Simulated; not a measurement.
# Simulated STM of Ni(100)-(3x1) missing row, part 4 of 4

Wanted: filled- and empty-state images of Ni(100)-(3x1) missing row.

Plane-wave DFT, PBE-D3(BJ), built-in PAW (the session's first sound run).

So far, work function, upper face (eV): step 2 (relaxing the slab, PBE D3(BJ)) 4.63; step 3 (images and spectra, PBE D3(BJ)) 4.65; step 4 (another functional: hamiltonian.xc = "rpbe") 4.47.

## (6) A changed input

This step: plane-wave DFT, PBE-D3(BJ), built-in PAW; Tersoff-Hamann images.

A run with a changed input: it repeats the earlier run that gave the images with kpoints.mp_grid.grid from [8, 24, 1] to [2, 6, 1]; its output block differs too.

File input.yaml:

```yaml
crystal:
  lattice:
    - [7.4670476093, 0.0, 0.0]
    - [0.0, 2.4890158698, 0.0]
    - [0.0, 0.0, 22.28]
  atoms:
    - { symbol: Ni, position: [0.1666666667, 0.5, 0.381508079], spin: 0.7 }
    - { symbol: Ni, position: [0.5000000017, 0.5, 0.381508079], spin: 0.7 }
    - { symbol: Ni, position: [0.8333333317, 0.5, 0.381508079], spin: 0.7 }
    - { symbol: Ni, position: [1.7e-09, 0.0, 0.460502693], spin: 0.7 }
    - { symbol: Ni, position: [0.3333333317, 0.0, 0.460502693], spin: 0.7 }
    - { symbol: Ni, position: [0.6666666667, 0.0, 0.460502693], spin: 0.7 }
    - { symbol: Ni, position: [0.1666666667, 0.5, 0.5365598326], spin: 0.7 }
    - { symbol: Ni, position: [0.5057428535, 0.5, 0.5396228147], spin: 0.7 }
    - { symbol: Ni, position: [0.8275904798, 0.5, 0.5396228147], spin: 0.7 }
    - { symbol: Ni, position: [0.0040999634, 0.0, 0.6109619242], spin: 0.7 }
    - { symbol: Ni, position: [0.3292333699, 0.0, 0.6109619242], spin: 0.7 }
magnetization:
  spin_polarized: true
kpoints:
  mp_grid: { grid: [2, 6, 1] }
hamiltonian:
  xc: pbe
  dispersion: d3bj
scf:
  occupations: { method: fermi_dirac, width: 0.05 }
  convergence: { dr2_threshold: 1.0e-09 }
  n_extra_bands: 23
efield:
  axis: 3
  dipole_correction: true
  ramp_position: 0.97
  ramp_width: 0.06
output:
  band_densities: [{ e_range: [-1.0, 0] }, { e_range: [0, 1.0] }]
  write_potential: true
  write_density: true
  volumetric_format: npy
```

Run with:

```bash
> dft run input.yaml --threads 4 --pin off --max-ram 12288MiB --backend cpu --events-out ev --progress --plain --runs-dir out
```

Numbers of over 12 decimals in the logs are rounded to 6 here.

Log:

```text
[...]
Crystal: 11 atoms, lattice volume = 414.087 Å³
Basis set: ecut = 420 eV, 8107 PW (Γ)
Bands: 122, of which v1, the nominal top of the filled ones, is band 99 counted from 1 (98 counted from 0)
Symmetry: 4 space group operations
k-points: 8 of 12
[...]
Starting moments: Σ|m| = 7.7 μB on 11 of 11 sites
[...]
SCF iter   1: F=—  HF=-64224.018268 eV  |F-HF|=—  |Δ(HF+E_count)|=         —  Δρ=3.04e-2 (↑2.47e-2 ↓3.04e-2)  dr2=1.13e1  dr2_m=2.25e0  M=9.315 μB ∫|m|=9.783 μB  β_m=1.00  ethr=3.10e-3  p=0.000 e·Å  D=1.12e-7 V/Å  ΔV_dip=-0.00 eV  dr2_dipole=3.60e-2  V_vac-E_F(+/−)=7.02/7.02 eV  ⟨swp⟩=10.8  Hψ=10000  notcnv=0  defer=54
[...]
SCF iter  20: F=-64234.844950 eV  HF=-64234.844950 eV  |F-HF|=1.02e-10  |Δ(HF+E_count)|=  5.82e-11  Δρ=1.87e-7 (↑8.29e-8 ↓1.87e-7)  dr2=2.15e-10  dr2_m=2.97e-11  M=7.723 μB ∫|m|=8.775 μB  ethr=1.00e-12  p=0.026 e·Å  D=1.12e-2 V/Å  ΔV_dip=-0.25 eV  dr2_dipole=1.59e-11  V_vac-E_F(+/−)=4.62/4.87 eV  ⟨swp⟩=13.4  Hψ=9289  notcnv=0
SCF 1 converged in 20 iterations: F = -64234.844950 eV  dr2 = 2.15e-10
[...]
SCF converged after 20 iterations
Magnetization: 7.7225 μB (102.8613 up, 95.1387 down)
Absolute magnetization: 8.7832 μB (∫|ρ↑−ρ↓|, with the PAW one-centre terms)
[...]
Per-site moments (μB) at R_I (Å): [(0.811046, 1.026719), (0.772333, 1.026719), (0.772333, 1.026719), (0.712628, 1.007810), (0.712628, 1.007810), (0.664789, 1.018813), (0.687642, 0.990879), (0.737502, 0.991341), (0.737502, 0.991341), (0.780268, 0.990879), (0.780268, 0.990879)]
Free energy (F): -64234.844950 eV
[...]
Internal energy: -64234.686613 eV  (E = F + TS)
E sigma→0 (E₀):  -64234.765781 eV
Entropy (-TS):   -0.158337 eV (-14.394 meV/atom)
Fermi energy:    1.934270 eV
Dipole field:    D = 0.011155 V/Å  (p = 0.025526 e·Å, saw-weighted, corrected)
Work function:   Φ+ = 4.6179 eV   Φ− = 4.8664 eV
[...]
--- Band table (eV; the first three rows and the last of 16) ---
  k-point 0 ↑: bands = [... 95 lower, 1.1295, 1.1810, 1.2064, 1.2402, 1.2870, 1.3002, 1.3098, 1.3322, ... 19 higher]
  k-point 1 ↑: bands = [... 95 lower, 1.0634, 1.1283, 1.1469, 1.2369, 1.2415, 1.2768, 1.3904, 1.3946, ... 19 higher]
  k-point 2 ↑: bands = [... 95 lower, 1.1840, 1.1971, 1.2601, 1.2741, 1.2808, 1.4414, 1.7605, 1.7817, ... 19 higher]
  k-point 7 ↓: bands = [... 95 lower, 2.3097, 2.3211, 2.4236, 2.6216, 3.7363, 3.8406, 3.8663, 3.9453, ... 19 higher]
--- Band densities, each state counted as filled ---
  window                                       electrons  max residual (eV)  cut levels
  e_range: [-1, 0]                 12.666667 + 17.166667             3.0e-6           0
  e_range: [0, 1]                    1.333333 + 8.416667             2.5e-4           0
```

The job ended after 53 s (4 threads of Arm Neoverse V1, shared host; peak memory 1.6 GiB).

```csv
quantity,this run,earlier run,difference
"work function, upper face (eV)",4.618,4.649,-0.031
"work function, lower face (eV)",4.866,4.900,-0.034
dipole along the normal (e·Å),0.02553,0.02578,-2.6e-4
total moment (μB),7.723,7.634,0.089
decay constant at -1 V (Å⁻¹),1.221,1.217,0.0041
"corrugation at -1 V, setpoint from 3 Å (Å)",1.134,0.9917,0.14
"corrugation at -1 V, setpoint from 3 Å, polarised tip (Å)",1.081,0.9504,0.13
decay constant at +1 V (Å⁻¹),1.093,1.080,0.013
"corrugation at +1 V, setpoint from 3 Å (Å)",0.7695,0.8788,-0.11
```

What moves beyond 0.01 in its unit (for the dipole 0.5 % and 5e-5 e·Å, for corrugations under 0.1 Å a tenth of their size): corrugation at -1 V, setpoint from 3 Å (+0.142 Å), corrugation at -1 V, setpoint from 3 Å, polarised tip (+0.131 Å), corrugation at +1 V, setpoint from 3 Å (-0.109 Å), total moment (+0.0887 μB) and work function, lower face (-0.0338 eV), among others.

The change shows in the results, which are not taken further.

## (7) The same run with other settings

This step: plane-wave DFT, PBE-D3(BJ), built-in PAW; Tersoff-Hamann images, but for the change named below.

Another changed input: it repeats the earlier run that gave the images with kpoints.mp_grid.grid from [8, 24, 1] to [12, 36, 1] and hamiltonian.dispersion from d3bj to d3bjatm; its output block differs too.

input.yaml, as its differences from that of step 6:

```diff
@@ -20,6 +20,6 @@
 kpoints:
-  mp_grid: { grid: [2, 6, 1] }
+  mp_grid: { grid: [12, 36, 1] }
 hamiltonian:
   xc: pbe
-  dispersion: d3bj
+  dispersion: d3bjatm
 scf:
```

Log:

```text
[...]
Crystal: 11 atoms, lattice volume = 414.087 Å³
Basis set: ecut = 420 eV, 8107 PW (Γ)
Bands: 122, of which v1, the nominal top of the filled ones, is band 99 counted from 1 (98 counted from 0)
Symmetry: 4 space group operations
k-points: 133 of 432
[...]
Starting moments: Σ|m| = 7.7 μB on 11 of 11 sites
[...]
SCF iter   1: F=—  HF=-64223.810757 eV  |F-HF|=—  |Δ(HF+E_count)|=         —  Δρ=3.19e-2 (↑2.54e-2 ↓3.19e-2)  dr2=1.12e1  dr2_m=2.48e0  M=9.587 μB ∫|m|=10.037 μB  β_m=1.00  ethr=3.10e-3  p=0.000 e·Å  D=1.12e-7 V/Å  ΔV_dip=-0.00 eV  dr2_dipole=2.79e-2  V_vac-E_F(+/−)=7.00/7.00 eV  ⟨swp⟩=10.1  Hψ=162775  notcnv=0  defer=1163
[...]
SCF iter  21: F=-64234.652830 eV  HF=-64234.652830 eV  |F-HF|=2.11e-10  |Δ(HF+E_count)|=  2.11e-10  Δρ=1.59e-7 (↑4.89e-8 ↓1.59e-7)  dr2=1.27e-10  dr2_m=2.32e-11  M=7.608 μB ∫|m|=8.674 μB  ethr=1.00e-12  p=0.026 e·Å  D=1.12e-2 V/Å  ΔV_dip=-0.25 eV  dr2_dipole=3.98e-12  V_vac-E_F(+/−)=4.65/4.90 eV  ⟨swp⟩=13.1  Hψ=126372  notcnv=0
SCF 1 converged in 21 iterations: F = -64234.652830 eV  dr2 = 1.27e-10
[...]
SCF converged after 21 iterations
Magnetization: 7.6076 μB (102.8038 up, 95.1962 down)
Absolute magnetization: 8.6822 μB (∫|ρ↑−ρ↓|, with the PAW one-centre terms)
[...]
Per-site moments (μB) at R_I (Å): [(0.787066, 1.026719), (0.747637, 1.026719), (0.747637, 1.026719), (0.719350, 1.007810), (0.719350, 1.007810), (0.658833, 1.018813), (0.701144, 0.990879), (0.725980, 0.991341), (0.725980, 0.991341), (0.764419, 0.990879), (0.764419, 0.990879)]
Free energy (F): -64234.652830 eV
[...]
Internal energy: -64234.488202 eV  (E = F + TS)
E sigma→0 (E₀):  -64234.570516 eV
Entropy (-TS):   -0.164627 eV (-14.966 meV/atom)
Fermi energy:    1.917616 eV
Dipole field:    D = 0.011247 V/Å  (p = 0.025736 e·Å, saw-weighted, corrected)
Work function:   Φ+ = 4.6498 eV   Φ− = 4.9004 eV
[...]
--- Band table (eV; the first three rows and the last of 266) ---
  k-point 0 ↑: bands = [... 95 lower, 1.1377, 1.1409, 1.1959, 1.2420, 1.2778, 1.2846, 1.2906, 1.3213, ... 19 higher]
  k-point 1 ↑: bands = [... 95 lower, 1.1268, 1.1677, 1.1862, 1.2422, 1.2723, 1.2774, 1.2789, 1.3328, ... 19 higher]
  k-point 2 ↑: bands = [... 95 lower, 1.0966, 1.1610, 1.1853, 1.2443, 1.2566, 1.2692, 1.2807, 1.3343, ... 19 higher]
  k-point 132 ↓: bands = [... 95 lower, 2.2831, 2.2985, 2.3927, 2.6260, 3.7053, 3.8143, 3.8321, 3.9066, ... 19 higher]
--- Band densities, each state counted as filled ---
  window                                       electrons  max residual (eV)  cut levels
  e_range: [-1, 0]                 12.560185 + 17.231481             2.9e-6           0
  e_range: [0, 1]                    1.807870 + 8.430556             5.0e-4           0
```

Run time: 18 min. Hardware: 4 threads; peak memory 11 GiB.

This step gave:

```
energy at zero smearing        : -64234.5705 eV
total moment                   : 7.608 μB
work function, upper face      : 4.650 eV
work function, lower face      : 4.900 eV
dipole along the normal        : 0.02574 e·Å
decay constant at -1 V         : 1.216 Å⁻¹
decay constant at +1 V         : 1.080 Å⁻¹
step between the vacuum levels : -0.2506 eV
```

Tip height over the top atom over a1 and a2. Constant current at the density 2.930e-04 e/Å^3, sample bias -1 V.

Ten even steps from '_' (2.21 Å) to '@' (3.19 Å):
```
@@@@@@@@@@@@@@@@@@@@%%%%**++--::____..--++**##%%@@
@@@@@@@@@@@@@@@@@@@@%%%%**++--..____..--++**##%%@@
@@@@@@@@@@@@@@@@@@@@%%%%**++--..____..--==**##%%@@
@@@@@@@@@@@@@@@@@@@@%%##**++--..____..--==**##%%@@
@@@@@@@@@@@@@@@@@@@@%%##**++--..____..--==**##%%@@
@@@@@@@@@@@@@@@@@@@@%%##**++--..____..--==**##%%@@
@@@@@@@@@@@@@@@@@@@@%%##**++--..____..--==**##%%@@
@@@@@@@@@@@@@@@@@@@@%%##**++--..____..--==**##%%@@
@@@@@@@@@@@@@@@@@@@@%%##**++--..____..--==**##%%@@
@@@@@@@@@@@@@@@@@@@@%%##**++--..____..--==**##%%@@
@@@@@@@@@@@@@@@@@@@@%%##**++--..____..--==**##%%@@
@@@@@@@@@@@@@@@@@@@@%%##**++--..____..--==**##%%@@
@@@@@@@@@@@@@@@@@@@@%%##**++--..____..--==**##%%@@
@@@@@@@@@@@@@@@@@@@@%%##**++--..____..--==**##%%@@
@@@@@@@@@@@@@@@@@@@@%%%%**++--..____..--==**##%%@@
@@@@@@@@@@@@@@@@@@@@%%%%**++--..____..--++**##%%@@
@@@@@@@@@@@@@@@@@@@@%%%%**++--::____..--++**##%%@@
@@@@@@@@@@@@@@@@@@@@%%%%##++--::____..--++**##%%@@
```
Columns: a1 from 0 to 0.96; rows upwards: a2 from 0 to 0.944.

Tip height over the top atom over a1 and a2. Constant current at the density 2.619e-04 e/Å^3, sample bias -1 V, tip polarisation 0.4 along the up spin.

Ten even steps from '_' (2.24 Å) to '@' (3.19 Å):
```
@@@@@@@@@@@@@@@@@@@@@@%%##++--::____..--++**##%%@@
@@@@@@@@@@@@@@@@@@@@%%%%##++--::____..--++**##%%@@
@@@@@@@@@@@@@@@@@@@@%%%%##++--::____..--++**##%%@@
@@@@@@@@@@@@@@@@@@@@%%%%**++--..____..--++**##%%@@
@@@@@@@@@@@@@@@@@@@@%%%%**++--..____..--==**##%%@@
@@@@@@@@@@@@@@@@@@@@%%##**++--..____..--==**##%%@@
@@@@@@@@@@@@@@@@@@@@%%##**++--..____..--==**##%%@@
@@@@@@@@@@@@@@@@@@@@%%##**++--..____..--==**##%%@@
@@@@@@@@@@@@@@@@@@@@%%##**++--..____..--==**##%%@@
@@@@@@@@@@@@@@@@@@@@%%##**++--..____..--==**##%%@@
@@@@@@@@@@@@@@@@@@@@%%##**++--..____..--==**##%%@@
@@@@@@@@@@@@@@@@@@@@%%##**++--..____..--==**##%%@@
@@@@@@@@@@@@@@@@@@@@%%%%**++--..____..--==**##%%@@
@@@@@@@@@@@@@@@@@@@@%%%%**++--..____..--++**##%%@@
@@@@@@@@@@@@@@@@@@@@%%%%##++--::____..--++**##%%@@
@@@@@@@@@@@@@@@@@@@@%%%%##++--::____..--++**##%%@@
@@@@@@@@@@@@@@@@@@@@@@%%##++--::____..--++**##%%@@
@@@@@@@@@@@@@@@@@@@@@@%%##++--::____..--++**##%%@@
```
Columns: a1 from 0 to 0.96; rows upwards: a2 from 0 to 0.944.

Tip height over the top atom over a1 and a2. Constant current at the density 3.080e-04 e/Å^3, sample bias +1 V.

Ten even steps from '0' (2.31 Å) to '9' (3.18 Å):
```
9999999999987532001356789
9999999999887532001356789
9999999999887531001356789
9999999999886531001346789
9999999999886531001346789
9999999999876531001346789
9999999999876531001246789
9999999999876531001246789
9999999999876531001246789
9999999999876531001246789
9999999999876531001246789
9999999999876531001346789
9999999999886531001346789
9999999999886531001346789
9999999999887531001356789
9999999999887532001356789
9999999999987532001356789
9999999999987532001356789
```
Columns: a1 from 0 to 0.96; rows upwards: a2 from 0 to 0.944.

Tip height over the top atom over a1 and a2. Constant current at the density 3.051e-04 e/Å^3, sample bias +1 V, tip polarisation 0.4 along the up spin.

Ten even steps from '0' (2.32 Å) to '9' (3.18 Å):
```
9999999999887531001356789
9999999999886531001346789
9999999999886531001346789
9999999999886531001346789
9999999999886531001346789
9999999999876531001246789
9999999999876531001246789
9999999999876531001246789
9999999999876531001246789
9999999999876531001246789
9999999999876531001246789
9999999999876531001246789
9999999999886531001346789
9999999999886531001346789
9999999999886531001346789
9999999999886531001346789
9999999999887531001356789
9999999999987531001356789
```
Columns: a1 from 0 to 0.96; rows upwards: a2 from 0 to 0.944.

```csv
quantity,this run,earlier run,difference
"work function, upper face (eV)",4.650,4.649,6.2e-4
"work function, lower face (eV)",4.900,4.900,1.7e-4
dipole along the normal (e·Å),0.02574,0.02578,-4.7e-5
total moment (μB),7.608,7.634,-0.026
decay constant at -1 V (Å⁻¹),1.216,1.217,-0.0012
"corrugation at -1 V, setpoint from 3 Å (Å)",0.9862,0.9917,-0.0055
"corrugation at -1 V, setpoint from 3 Å, polarised tip (Å)",0.9497,0.9504,-6.4e-4
decay constant at +1 V (Å⁻¹),1.080,1.080,-6.5e-4
"corrugation at +1 V, setpoint from 3 Å (Å)",0.8734,0.8788,-0.0053
```

What moves beyond 0.01 in its unit (for the dipole 0.5 % and 5e-5 e·Å, for corrugations under 0.1 Å a tenth of their size): total moment (-0.0262 μB).

## (8) Summary of results

* work function: 4.65 eV
* filled states, sample bias -0.3 V, setpoint the mean density at 3 Å: corrugation 0.86 Å, highest over Ni
* filled states, sample bias -0.3 V, setpoint the mean density at 4.5 Å: corrugation 0.46 Å, highest over Ni
* filled states, sample bias -1 V, setpoint the mean density at 3 Å: corrugation 0.99 Å, highest over Ni
* filled states, sample bias -1 V, setpoint the mean density at 4.5 Å: corrugation 0.60 Å, highest 1.2 Å off the nearest upper atom (Ni)
* filled states, sample bias -2 V, setpoint the mean density at 3 Å: corrugation 0.92 Å, highest 1.2 Å off the nearest upper atom (Ni)
* filled states, sample bias -2 V, setpoint the mean density at 4.5 Å: corrugation 0.59 Å, highest 1.2 Å off the nearest upper atom (Ni)
* empty states, sample bias +0.3 V, setpoint the mean density at 3 Å: corrugation 0.81 Å, highest over Ni
* empty states, sample bias +0.3 V, setpoint the mean density at 4.5 Å: corrugation 0.48 Å, highest 1.2 Å off the nearest upper atom (Ni)
* empty states, sample bias +1 V, setpoint the mean density at 3 Å: corrugation 0.88 Å, highest over Ni
* empty states, sample bias +1 V, setpoint the mean density at 4.5 Å: corrugation 0.52 Å, highest 1.2 Å off the nearest upper atom (Ni)
* empty states, sample bias +2 V, setpoint the mean density at 3 Å: corrugation 0.81 Å, highest over Ni
* empty states, sample bias +2 V, setpoint the mean density at 4.5 Å: corrugation 0.49 Å, highest 1.2 Å off the nearest upper atom (Ni)

**Reading.** The bright spots lie over Ni or, by bias and height, over a site between the upper atoms in the filled states and over Ni or, by bias and height, over a site between the upper atoms in the empty states, with corrugations from 0.46 to 0.99 Å. Between 3 and 5 Å the density falls as exp(−2κz) with κ from 1.00 to 1.24 Å⁻¹, so the current drops by a factor of 7.4 to 12 per ångström. A spin-polarised tip changes the corrugation; over all biases run the largest change is from 0.48 to 0.53 Å. The Tersoff-Hamann model takes an s-wave tip and leaves out forces between tip and sample. The in-plane cell was held at the value typed in, not relaxed. The magnetic order is the one reached from the typed start; other orders were not compared.

[Logs are printed without paths, hosts, clocks, repeated set-up lines and the standing remarks that a program may print on its own settings, such as how far it seeks lower states.]

[Hosts, paths, dates, database ids (printed as entryN), source tags and the programs' standing remarks are cut or masked in the printed files.]
